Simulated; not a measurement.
## Dielectric response of CsCaF3 (001), CsF faces films

Aim: the electronic and static ε of perovskite CsCaF3 (001), CsF faces from films of several thicknesses in a field.

Main program and level: unnamed code; plane-wave DFT, PBE, built-in PAW, in the first sound run; inputs show where later runs differ.

## Step 1: The starting structure

The cell holds 12 atoms: 3 Cs, 7 F and 2 Ca. Its edges and angles: a = 4.520 Å, b = 4.520 Å, c = 27.040 Å, α = 90.0°, β = 90.0°, γ = 90.0°. It derives from CsCaF3 (perovskite CsCaF3). Vacuum lies along c.

## Step 2: Relaxation, 12 atoms, units 2

The structure is relaxed first, because levels and dipoles at a surface follow the positions of the outer atoms.

input.yaml

```yaml
crystal:
  lattice:
    - [4.52, 0.0, 0.0]
    - [0.0, 4.52, 0.0]
    - [0.0, 0.0, 27.04]
  atoms:
    - { symbol: Cs, position: [0.0, 0.0, 0.3328402367] }
    - { symbol: F, position: [0.5, 0.5, 0.3328402367] }
    - { symbol: Ca, position: [0.5, 0.5, 0.4164201183] }
    - { symbol: F, position: [0.0, 0.5, 0.4164201183] }
    - { symbol: F, position: [0.5, 0.0, 0.4164201183] }
    - { symbol: Cs, position: [0.0, 0.0, 0.5] }
    - { symbol: F, position: [0.5, 0.5, 0.5] }
    - { symbol: Ca, position: [0.5, 0.5, 0.5835798817] }
    - { symbol: F, position: [0.0, 0.5, 0.5835798817] }
    - { symbol: F, position: [0.5, 0.0, 0.5835798817] }
    - { symbol: Cs, position: [0.0, 0.0, 0.6671597633] }
    - { symbol: F, position: [0.5, 0.5, 0.6671597633] }
kpoints:
  mp_grid: { grid: [6, 6, 1] }
hamiltonian:
  xc: pbe
scf:
  occupations: { method: fixed }
  convergence: { dr2_threshold: 1.0e-09 }
efield:
  axis: 3
  dipole_correction: true
  ramp_position: 0.97
  ramp_width: 0.06
relax:
  f_tol: 0.003
  max_steps: 100
output:
  eigenvalues: true
  write_potential: true
  write_density: true
  volumetric_format: npy
```

Started as:

```console
$ dft run input.yaml --threads 4 --pin off --max-ram 12288MiB --backend cpu --events-out ev --progress --plain --runs-dir out
```

Numbers of over 12 decimals in the logs are rounded to 6 here.

What it wrote:

```text
Engine: dft, aarch64-unknown-linux-gnu
Pseudopotentials: kind: paw
Pseudopotential: Cs, paw, valence charge 9, recommended cutoff 420 eV (normal), Cs.paw
Pseudopotential: F, paw, valence charge 7, recommended cutoff 420 eV (normal), F.paw
Pseudopotential: Ca, paw, valence charge 10, recommended cutoff 420 eV (normal), Ca.paw
Functional definition: PBE
  parameter kappa = 0.804
  parameter beta = 0.066725
  exchange = pbe_x(kappa = kappa, mu = beta*pi^2/3)
  correlation = pbe_c(beta = beta)
Crystal: 12 atoms, lattice volume = 552.438 Å³
Basis set: ecut = 420 eV, 10795 PW (Γ), exchange–correlation on 64×64×384 points (8 copies of the dense FFT grid, shifted against one another)
Bands: 60, of which v1, the nominal top of the filled ones, is band 48 counted from 1 (47 counted from 0)
Symmetry: 8 space group operations
k-points: 10 of 36
Non-local potential: Cs, projectors of the file, l = 0: 3, l = 1: 2, l = 2: 2, l = 3: 2
Non-local potential: F, projectors of the file, l = 0: 2, l = 1: 2, l = 2: 1
Non-local potential: Ca, projectors of the file, l = 0: 3, l = 1: 2, l = 2: 2
PAW form: soft (Blöchl's): semilocal exchange-correlation on the pseudo side does not see the compensation charge
PAW one-centre angular grid: Cs, 194 points (default); XC on 64 Gauss nodes
PAW one-centre angular grid: F, 110 points (default); XC on 64 Gauss nodes
PAW one-centre angular grid: Ca, 110 points (default); XC on 64 Gauss nodes
Initial density: superposition of atomic densities (neutral atoms: chi_scale 0, normalization atom), corrected by the library's trained network
Initial wavefunctions: pseudopotential atomic-orbital guess
Functional: x = pbe(κ = 0.804, μ = 0.219515), c = pbe(β = 0.066725)
SCF iter   1: F=—  HF=-26324.736839 eV  |F-HF|=—  |Δ(HF+E_count)|=         —  Δρ=4.52e-4  dr2=2.39e-3  ethr=1.77e-3  p=0.000 e·Å  D=9.66e-14 V/Å  ΔV_dip=-0.00 eV  dr2_dipole=2.07e-9  V_vac-E_F(+/−)=6.03/6.03 eV  ⟨swp⟩=5.4  Hψ=2007  notcnv=0  defer=86
efield: sawtooth ramp at fractional position 0.9700 (set: `efield.ramp_position`, or a place that a band, a saddle search or an elastic batch's reference lends), width 0.0600; the density the first Hamiltonian is built on has a dipole p = 0.000 e·Å; the dipole correction subtracts the counter field D = 9.66e-14 V/Å, which shifts the + side's vacuum level by -0.00 eV against the − side's; the planar-averaged density in the ramp window peaks in size at 5.0e-6 e/Å³
preconditioner: auto → Resta (q_TF=auto, 2.038 Å⁻¹)  ε∞=1.9  [insulator: Δε(μ)=5.169 eV  Ē_g=15.692 eV  n_scr=88 (ndim 8)  ℏωp=15.2 eV  f_vac=0.553  ε∞_Penn≈1.9  vacuum switching on, ρ_ref=1.8e-2 e/Å³]
SCF iter   2: F=—  HF=-26324.738846 eV  |F-HF|=—  |Δ(HF+E_count)|=   2.01e-3  Δρ=4.12e-4  dr2=7.71e-4  ethr=2.49e-6  p=0.000 e·Å  D=1.09e-5 V/Å  ΔV_dip=-0.00 eV  dr2_dipole=1.25e-9  V_vac-E_F(+/−)=5.96/5.96 eV  ⟨swp⟩=4.6  Hψ=1598  notcnv=0  defer=100
density mixer auto → msr1: gapped (density of states about μ 0.00 of a free-electron gas's, 88 screened modes)
SCF iter   3: F=—  HF=-26324.739521 eV  |F-HF|=—  |Δ(HF+E_count)|=   6.75e-4  Δρ=1.74e-4  dr2=1.74e-4  ethr=8.04e-7  p=0.000 e·Å  D=1.78e-6 V/Å  ΔV_dip=-0.00 eV  dr2_dipole=2.37e-11  V_vac-E_F(+/−)=5.93/5.93 eV  ⟨swp⟩=3.2  Hψ=1037  notcnv=0  defer=100
SCF iter   4: F=—  HF=-26324.739839 eV  |F-HF|=—  |Δ(HF+E_count)|=   3.18e-4  Δρ=4.11e-5  dr2=8.64e-6  ethr=1.81e-7  p=-0.000 e·Å  D=-2.76e-6 V/Å  ΔV_dip=0.00 eV  dr2_dipole=8.39e-11  V_vac-E_F(+/−)=5.90/5.90 eV  ⟨swp⟩=3.3  Hψ=881  notcnv=0  defer=100
SCF iter   5: F=—  HF=-26324.740197 eV  |F-HF|=—  |Δ(HF+E_count)|=   3.58e-4  Δρ=1.91e-5  dr2=1.40e-6  ethr=9.00e-9  p=-0.000 e·Å  D=-6.42e-7 V/Å  ΔV_dip=0.00 eV  dr2_dipole=2.31e-12  V_vac-E_F(+/−)=5.90/5.90 eV  ⟨swp⟩=3.1  Hψ=1013  notcnv=0  defer=100
SCF iter   6: F=—  HF=-26324.740199 eV  |F-HF|=—  |Δ(HF+E_count)|=   2.12e-6  Δρ=1.25e-5  dr2=5.54e-7  ethr=1.46e-9  p=0.000 e·Å  D=1.65e-7 V/Å  ΔV_dip=-0.00 eV  dr2_dipole=5.50e-13  V_vac-E_F(+/−)=5.89/5.89 eV  ⟨swp⟩=2.0  Hψ=962  notcnv=0  defer=100
SCF iter   7: F=—  HF=-26324.740199 eV  |F-HF|=—  |Δ(HF+E_count)|=   4.06e-7  Δρ=3.52e-6  dr2=5.05e-8  ethr=5.77e-10  p=0.000 e·Å  D=4.65e-8 V/Å  ΔV_dip=-0.00 eV  dr2_dipole=3.41e-14  V_vac-E_F(+/−)=5.89/5.89 eV  ⟨swp⟩=2.0  Hψ=959  notcnv=0  defer=100
SCF iter   8: F=—  HF=-26324.740199 eV  |F-HF|=—  |Δ(HF+E_count)|=   6.25e-8  Δρ=6.26e-7  dr2=1.61e-9  ethr=5.26e-11  p=0.000 e·Å  D=2.89e-8 V/Å  ΔV_dip=-0.00 eV  dr2_dipole=6.25e-15  V_vac-E_F(+/−)=5.90/5.90 eV  ⟨swp⟩=2.0  Hψ=944  notcnv=0  defer=100
iter 9 did not close the SCF: its close was put off until two iterations running show no level that it waits for move by more than its bar (scf_convergence_deferred on its scf_iter line)
SCF iter   9: F=-26324.740199 eV  HF=-26324.740199 eV  |F-HF|=2.80e-10  |Δ(HF+E_count)|=   1.03e-9  Δρ=3.32e-7  dr2=3.89e-10  ethr=1.04e-12  p=0.000 e·Å  D=1.48e-8 V/Å  ΔV_dip=-0.00 eV  dr2_dipole=1.95e-15  V_vac-E_F(+/−)=5.90/5.90 eV  ⟨swp⟩=29.0  Hψ=5700  notcnv=0
iter 10 did not close the SCF: its close was put off until two iterations running show no level that it waits for move by more than its bar (scf_convergence_deferred on its scf_iter line)
SCF iter  10: F=-26324.740199 eV  HF=-26324.740199 eV  |F-HF|=4.37e-11  |Δ(HF+E_count)|=  4.00e-11  Δρ=4.27e-8  dr2=7.18e-12  ethr=1.00e-12  p=0.000 e·Å  D=3.75e-9 V/Å  ΔV_dip=-0.00 eV  dr2_dipole=1.43e-16  V_vac-E_F(+/−)=5.90/5.90 eV  ⟨swp⟩=6.0  Hψ=3045  notcnv=0
SCF iter  11: F=-26324.740199 eV  HF=-26324.740199 eV  |F-HF|=1.46e-11  |Δ(HF+E_count)|=  3.64e-12  Δρ=7.39e-9  dr2=2.36e-13  ethr=1.00e-12  p=-0.000 e·Å  D=-1.49e-9 V/Å  ΔV_dip=0.00 eV  dr2_dipole=3.34e-17  V_vac-E_F(+/−)=5.90/5.90 eV  ⟨swp⟩=4.9  Hψ=2603  notcnv=0
SCF 1 converged in 11 iterations: F = -26324.740199 eV  dr2 = 2.36e-13
  greatest PAW one-centre occupation: 0.995 electrons in one spin orbital (limit 2), on the Ca atom at site 7 (counted from 0), in its partial waves of l = 0
relax step   1: F+E_penalty+E_count = -26324.74019924 eV  Δ(F+E_penalty+E_count) = +0.000e0 eV  max|allowed force component| = 2.462e-1 eV/Å  Δτ_max = 0.0000 Å  (11 SCF iters, accepted)
Initial density: handed on by an earlier stage of this run
Initial wavefunctions: those handed on with the density
iter 1 solved again at ethr=3.40e-5 eV; its pass at ethr=3.10e-3 eV (dr2=3.26e-2 eV) is discarded
[...]
relax step   5: F+E_penalty+E_count = -26324.75904722 eV  Δ(F+E_penalty+E_count) = -7.479e-5 eV  max|allowed force component| = 9.598e-3 eV/Å  Δτ_max = 0.0050 Å  (8 SCF iters, accepted)
SCF iter   1: F=—  HF=-26324.758748 eV  |F-HF|=—  |Δ(HF+E_count)|=         —  Δρ=4.35e-5  dr2=4.82e-5  ethr=1.45e-7  p=0.000 e·Å  D=5.43e-8 V/Å  ΔV_dip=-0.00 eV  dr2_dipole=1.28e-13  V_vac-E_F(+/−)=5.88/5.88 eV  ⟨swp⟩=2.1  Hψ=1002  notcnv=0  defer=100
efield: sawtooth ramp at fractional position 0.9700 (set: `efield.ramp_position`, or a place that a band, a saddle search or an elastic batch's reference lends), width 0.0600; the density the first Hamiltonian is built on has a dipole p = 0.000 e·Å; the dipole correction subtracts the counter field D = 5.43e-8 V/Å, which shifts the + side's vacuum level by -0.00 eV against the − side's; the planar-averaged density in the ramp window peaks in size at 1.1e-7 e/Å³
preconditioner: auto → Resta (q_TF=auto, 2.038 Å⁻¹)  ε∞=1.9  [insulator: Δε(μ)=5.224 eV  Ē_g=15.554 eV  n_scr=88 (ndim 8)  ℏωp=15.2 eV  f_vac=0.549  ε∞_Penn≈1.9  vacuum switching on, ρ_ref=1.8e-2 e/Å³]
SCF iter   2: F=—  HF=-26324.758724 eV  |F-HF|=—  |Δ(HF+E_count)|=   2.46e-5  Δρ=1.80e-5  dr2=6.84e-6  ethr=5.02e-8  p=-0.000 e·Å  D=-2.54e-8 V/Å  ΔV_dip=0.00 eV  dr2_dipole=6.41e-15  V_vac-E_F(+/−)=5.88/5.88 eV  ⟨swp⟩=2.0  Hψ=867  notcnv=0  defer=75  κ⁻¹=1.0e0(r=1)
density mixer auto → broyden: gapped, where msr1 would fit the directions that read negative (density of states about μ 0.00 of a free-electron gas's, 88 screened modes)
SCF iter   3: F=—  HF=-26324.759064 eV  |F-HF|=—  |Δ(HF+E_count)|=   3.40e-4  Δρ=6.51e-6  dr2=2.85e-7  ethr=7.12e-9  p=-0.000 e·Å  D=-5.25e-8 V/Å  ΔV_dip=0.00 eV  dr2_dipole=4.56e-17  V_vac-E_F(+/−)=5.88/5.88 eV  ⟨swp⟩=2.0  Hψ=776  notcnv=0  defer=71  κ⁻¹=4.2e-2(r=2)
SCF iter   4: F=—  HF=-26324.759064 eV  |F-HF|=—  |Δ(HF+E_count)|=   3.54e-8  Δρ=3.36e-6  dr2=4.97e-8  ethr=2.96e-10  p=-0.000 e·Å  D=-5.54e-8 V/Å  ΔV_dip=0.00 eV  dr2_dipole=9.08e-16  V_vac-E_F(+/−)=5.88/5.88 eV  ⟨swp⟩=2.0  Hψ=858  notcnv=0  defer=75  κ⁻¹=7.2e-3(r=3)
SCF iter   5: F=—  HF=-26324.759064 eV  |F-HF|=—  |Δ(HF+E_count)|=   1.78e-9  Δρ=1.21e-6  dr2=4.70e-9  ethr=5.18e-11  p=-0.000 e·Å  D=-6.32e-8 V/Å  ΔV_dip=0.00 eV  dr2_dipole=2.67e-15  V_vac-E_F(+/−)=5.88/5.88 eV  ⟨swp⟩=2.0  Hψ=923  notcnv=0  defer=75  κ⁻¹=2.8e-4(r=4)
iter 6 did not close the SCF: its close was put off until two iterations running show no level that it waits for move by more than its bar (scf_convergence_deferred on its scf_iter line)
SCF iter   6: F=-26324.759064 eV  HF=-26324.759064 eV  |F-HF|=4.37e-11  |Δ(HF+E_count)|=   1.24e-9  Δρ=3.02e-7  dr2=2.23e-10  ethr=1.04e-12  p=-0.000 e·Å  D=-4.55e-8 V/Å  ΔV_dip=0.00 eV  dr2_dipole=1.24e-14  V_vac-E_F(+/−)=5.88/5.88 eV  ⟨swp⟩=13.3  Hψ=4024  notcnv=0  κ⁻¹=3.0e-5(r=5)
iter 7 did not close the SCF: its close was put off until two iterations running show no level that it waits for move by more than its bar (scf_convergence_deferred on its scf_iter line)
SCF iter   7: F=-26324.759064 eV  HF=-26324.759064 eV  |F-HF|=9.09e-11  |Δ(HF+E_count)|=  1.06e-10  Δρ=1.25e-7  dr2=3.25e-11  ethr=1.00e-12  p=-0.000 e·Å  D=-2.10e-8 V/Å  ΔV_dip=0.00 eV  dr2_dipole=1.99e-16  V_vac-E_F(+/−)=5.88/5.88 eV  ⟨swp⟩=5.9  Hψ=2965  notcnv=0  κ⁻¹=3.0e-6(r=6)
SCF iter   8: F=-26324.759064 eV  HF=-26324.759064 eV  |F-HF|=4.00e-11  |Δ(HF+E_count)|=  1.46e-11  Δρ=2.96e-8  dr2=1.96e-12  ethr=1.00e-12  p=-0.000 e·Å  D=-1.38e-8 V/Å  ΔV_dip=0.00 eV  dr2_dipole=1.85e-16  V_vac-E_F(+/−)=5.88/5.88 eV  ⟨swp⟩=5.7  Hψ=2749  notcnv=0
SCF 6 converged in 8 iterations: F = -26324.759064 eV  dr2 = 1.96e-12
relax step   6: F+E_penalty+E_count = -26324.75906359 eV  Δ(F+E_penalty+E_count) = -1.636e-5 eV  max|allowed force component| = 1.933e-3 eV/Å  Δτ_max = 0.0011 Å  (8 SCF iters, accepted)
WARN: The output density's exchange-correlation potential varies sharply where the density is thin. Do not read a vacuum level from v_tot or v_xc, or from such a field of the output density. On a cell that repeats whose density bears no net charge and no dipole along the vacuum's axis use v_es (v_loc + v_h of the components); under efield.dipole_correction with no amplitude use v_es + v_field, which holds any externa [...]
SCF converged after 8 iterations
Stability not checked: this state was not tested for a lower state beside it, because the mixer in use, unlike msr1, does not test its closes by its own steps (another_mixer; see scf.mixing.algorithm and scf.lower_state_search)
Free energy (F): -26324.759064 eV
Harris-Foulkes:  -26324.759064 eV  (|F-HF|=4.00e-11)
Internal energy: -26324.759064 eV  (E = F + TS)
E sigma→0 (E₀):  -26324.759064 eV
Fermi energy:    -2.014044 eV
Dipole field:    D = -0.000000 V/Å  (p = -0.000000 e·Å, saw-weighted, corrected)
Work function:   Φ+ = 5.8796 eV   Φ− = 5.8796 eV
Levels:          The Fermi level and band energies are counted from a zero that moves with the ramp; work functions are not
--- Per-component energies (eV) ---
  E_band       = -1053.726643
  E_kinetic    = 2435.497594
  E_local      = -72456.618761  (includes V_loc(G=0)·N_el)
  E_nonlocal   = 730.456859
  E_hartree    = 35168.715601
  E_xc         = -1364.186139
  E_vxc        = -1448.041604  (∫ρ·V_xc dr)
  E_paw        = -18319.576633  (= ΣΔE_a)
  E_vpaw       = -652.466407  (= ΣTr[D̂ρ^β])
  E_aug_tail   = 0.014483  (compensation charges beyond the density's cutoff)
  E_efield     = 0.000000  (sawtooth field / dipole correction)
  E_vefield    = -0.000000  (∫n·V_field dr)
  E_ewald      = 27480.937930
  E_smearing   = -0.000000  (= −TS)
  E_closure    = 0.000000  (closes the sum)
  Σ components = -26324.759064   (vs F -26324.759064, Δ=0.00e0)
--- Forces (eV/Å), atoms counted from 1 ---
  atom   1  Cs    -0.00000000     0.00000000     0.00048845
  atom   2  F     -0.00000000     0.00000000    -0.00116399
  atom   3  Ca     0.00000000     0.00000000     0.00193335
  atom   4  F      0.00000000     0.00000000    -0.00052244
  atom   5  F     -0.00000000     0.00000000    -0.00052244
  atom   6  Cs    -0.00000000     0.00000000     0.00000012
  atom   7  F      0.00000000     0.00000000    -0.00000013
  atom   8  Ca     0.00000000     0.00000000    -0.00193324
  atom   9  F      0.00000000     0.00000000     0.00052239
  atom  10  F     -0.00000000     0.00000000     0.00052239
  atom  11  Cs     0.00000000     0.00000000    -0.00048836
  atom  12  F      0.00000000     0.00000000     0.00116388
  max |Σ_I F_I| component: 7.67e-9 eV/Å
--- Band table (eV; the first three rows and the last of 10) ---
  k-point 0: bands = [... 44 lower, -2.1176, -2.1176, -2.1112, -2.1112, 3.2128, 3.2679, 4.0994, 4.7700, ... 8 higher]
  k-point 1: bands = [... 44 lower, -2.1801, -2.1723, -2.1690, -2.1440, 3.4342, 3.4771, 4.3221, 5.0126, ... 8 higher]
  k-point 2: bands = [... 44 lower, -2.3035, -2.2924, -2.2287, -2.2088, 4.0161, 4.0456, 4.9372, 5.5437, ... 8 higher]
  k-point 9: bands = [... 44 lower, -2.0188, -2.0188, -2.0140, -2.0140, 5.6081, 5.6081, 5.6451, 5.6451, ... 8 higher]
--- Relaxed structure (6 steps of the walk, 6 accepted, 0 SCFs on fresh bases) ---
  F+E_penalty+E_count = -26324.75906359 eV   max|allowed force component| = 1.933e-3 eV/Å
  atoms:
    - { symbol: Cs, position: [0, 0.0, 0.330393] }
    - { symbol: F, position: [0.5, 0.5, 0.330898] }
    - { symbol: Ca, position: [0.5, 0.5, 0.414095] }
    - { symbol: F, position: [0, 0.5, 0.413983] }
    - { symbol: F, position: [0.5, 0.0, 0.413983] }
    - { symbol: Cs, position: [0, 0.0, 0.500000] }
    - { symbol: F, position: [0.5, 0.5, 0.500000] }
    - { symbol: Ca, position: [0.5, 0.5, 0.585905] }
    - { symbol: F, position: [0, 0.5, 0.586017] }
    - { symbol: F, position: [0.5, 0.0, 0.586017] }
    - { symbol: Cs, position: [0, 0.0, 0.669607] }
    - { symbol: F, position: [0.5, 0.5, 0.669102] }
```

Elapsed: 70 s, on 4 threads of Arm Neoverse V1, shared host; peak memory 1.1 GiB.

Step by step:

| step | energy less that of the first step (eV) | largest force component (eV/Å) |
| --- | --- | --- |
| 1 | 0.0000 | 0.2462 |
| 2 | -0.0154 | 0.1401 |
| 3 | -0.0171 | 0.0849 |
| 4 | -0.0188 | 0.0181 |
| 5 | -0.0188 | 0.0096 |
| 6 | -0.0189 | 0.0019 |

The run keeps the 8 symmetry operations that it works with, so distortions that break them were not tested.

The atoms that moved most (Å):

| atom | dx | dy | dz | length |
| --- | --- | --- | --- | --- |
| Cs1 | 0.000 | 0.000 | -0.066 | 0.066 |
| Cs11 | 0.000 | 0.000 | 0.066 | 0.066 |
| F9 | 0.000 | 0.000 | 0.066 | 0.066 |
| F10 | 0.000 | 0.000 | 0.066 | 0.066 |
| F5 | 0.000 | 0.000 | -0.066 | 0.066 |
| F4 | 0.000 | 0.000 | -0.066 | 0.066 |
| Ca8 | 0.000 | 0.000 | 0.063 | 0.063 |
| Ca3 | 0.000 | 0.000 | -0.063 | 0.063 |

This step gave:

| Property | Result |
| --- | --- |
| gap on the k-mesh | 5.227 eV |
| dipole along the normal | -7.58e-8 e·Å |
| ionisation energy, upper face | 5.880 eV |
| electron affinity, upper face | 0.6528 eV |

Running mean over 4.52 Å of the planar mean; the ramp of the sawtooth is left out. Electron's electrostatic potential energy less the highest filled level against z:

| z (Å) | electron's electrostatic potential energy less the highest filled level (eV) |
| --- | --- |
| 4 | 5.88 |
| 5 | 5.87 |
| 6 | 5.57 |
| 7 | 4.02 |
| 8 | 3.23 |
| 9 | 1.72 |
| 10 | 0.559 |
| 11 | 0.615 |
| 12 | 0.573 |
| 13 | 0.688 |
| 14 | 0.709 |
| 15 | 0.570 |
| 16 | 0.617 |
| 17 | 0.557 |
| 18 | 1.62 |
| 19 | 3.22 |
| 20 | 3.95 |
| 21 | 5.53 |
| 22 | 5.87 |
| 23 | 5.88 |

The relaxation took 6 steps and lowered the energy by 0.019 eV; the largest force on the free atoms ends at 0.0019 eV/Å.

The gap is 5.23 eV, with the valence edge 5.88 eV and the conduction edge 0.65 eV under the upper vacuum level.

## Step 3: Atoms held, 12 atoms, units 2, field 0.05 V/Å

A sawtooth potential applies the field, turning back in the middle of the vacuum. With the dipole correction the typed value is the field outside the slab. The induced dipole is small, so the SCF threshold is tight.

input.yaml

```yaml
crystal:
  lattice:
    - [4.52, 0.0, 0.0]
    - [0.0, 4.52, 0.0]
    - [0.0, 0.0, 27.04]
  atoms:
    - { symbol: Cs, position: [0.0, 0.0, 0.3303934866] }
    - { symbol: F, position: [0.5, 0.5, 0.3308976961] }
    - { symbol: Ca, position: [0.5, 0.5, 0.4140948612] }
    - { symbol: F, position: [0.0, 0.5, 0.413983089] }
    - { symbol: F, position: [0.5, 0.0, 0.413983089] }
    - { symbol: Cs, position: [0.0, 0.0, 0.4999999987] }
    - { symbol: F, position: [0.5, 0.5, 0.5000000007] }
    - { symbol: Ca, position: [0.5, 0.5, 0.5859051394] }
    - { symbol: F, position: [0.0, 0.5, 0.5860169112] }
    - { symbol: F, position: [0.5, 0.0, 0.5860169112] }
    - { symbol: Cs, position: [0.0, 0.0, 0.6696065121] }
    - { symbol: F, position: [0.5, 0.5, 0.6691023048] }
kpoints:
  mp_grid: { grid: [6, 6, 1] }
hamiltonian:
  xc: pbe
scf:
  occupations: { method: fixed }
  convergence: { dr2_threshold: 1.0e-10 }
efield:
  axis: 3
  dipole_correction: true
  ramp_position: 0.97
  ramp_width: 0.06
  amplitude: 0.05
output:
  write_potential: true
  write_density: true
  volumetric_format: npy
```

What it wrote:

```text
[...]
Crystal: 12 atoms, lattice volume = 552.438 Å³
Basis set: ecut = 420 eV, 10795 PW (Γ)
Bands: 60, of which v1, the nominal top of the filled ones, is band 48 counted from 1 (47 counted from 0)
Symmetry: 8 space group operations
k-points: 10 of 36
[...]
SCF iter   1: F=—  HF=-26333.306789 eV  |F-HF|=—  |Δ(HF+E_count)|=         —  Δρ=6.33e-2  dr2=2.52e1  ethr=3.10e-3  p=0.071 e·Å  D=2.34e-2 V/Å  ΔV_dip=-0.63 eV  dr2_dipole=7.34e-4  V_vac-E_F(+/−)=12.98/12.38 eV  ⟨swp⟩=6.5  Hψ=2510  notcnv=0  defer=101
[...]
SCF iter  12: F=-26324.761804 eV  HF=-26324.761804 eV  |F-HF|=9.82e-11  |Δ(HF+E_count)|=   1.14e-9  Δρ=1.80e-7  dr2=8.42e-11  ethr=1.00e-12  p=0.040 e·Å  D=1.30e-2 V/Å  ΔV_dip=-0.35 eV  dr2_dipole=5.24e-14  V_vac-E_F(+/−)=6.21/5.33 eV  ⟨swp⟩=24.8  Hψ=4140  notcnv=0
SCF 1 converged in 12 iterations: F = -26324.761804 eV  dr2 = 8.42e-11
[...]
SCF converged after 12 iterations
[...]
Free energy (F): -26324.761804 eV
[...]
Internal energy: -26324.761804 eV  (E = F + TS)
E sigma→0 (E₀):  -26324.761804 eV
Fermi energy:    -1.923251 eV
Dipole field:    D = 0.013022 V/Å  (p = 0.039756 e·Å, saw-weighted, corrected)
Work function:   not extracted (applied field tilts the vacuum); planar V_es + V_field profile in the machine report
[...]
--- Band table (eV; the first three rows and the last of 10) ---
  k-point 0: bands = [... 44 lower, -2.2073, -2.2073, -2.0215, -2.0215, 3.0418, 3.4286, 3.9756, 4.8147, ... 8 higher]
  k-point 1: bands = [... 44 lower, -2.2686, -2.2251, -2.0836, -2.0661, 3.2547, 3.6465, 4.1974, 5.0574, ... 8 higher]
  k-point 2: bands = [... 44 lower, -2.3157, -2.2504, -2.2061, -2.1350, 3.8317, 4.2210, 4.8094, 5.4626, ... 8 higher]
  k-point 9: bands = [... 44 lower, -2.1097, -2.1097, -1.9233, -1.9233, 5.4968, 5.4968, 5.7540, 5.7540, ... 8 higher]
```

It took 14 s on 4 threads; peak memory 1.1 GiB; 55 s of CPU time.

This step gave:

```
gap on the k-mesh       : 4.965 eV
dipole along the normal : 0.03976 e·Å
```

The dipole is 0.0398 e·Å, and the gap on the mesh 4.965 eV.

[end of part 1 of 5]

[Logs are printed without paths, hosts, clocks, repeated set-up lines and the standing remarks that a program may print on its own settings, such as how far it seeks lower states.]

[Hosts, paths, dates, database ids (printed as entryN), source tags and the programs' standing remarks are cut or masked in the printed files.]

[Maps of the electrostatic potential energy from the program leave out the sawtooth potential of an applied field or a dipole correction, so their vacuum need not be flat; planar profiles and work functions include it.]
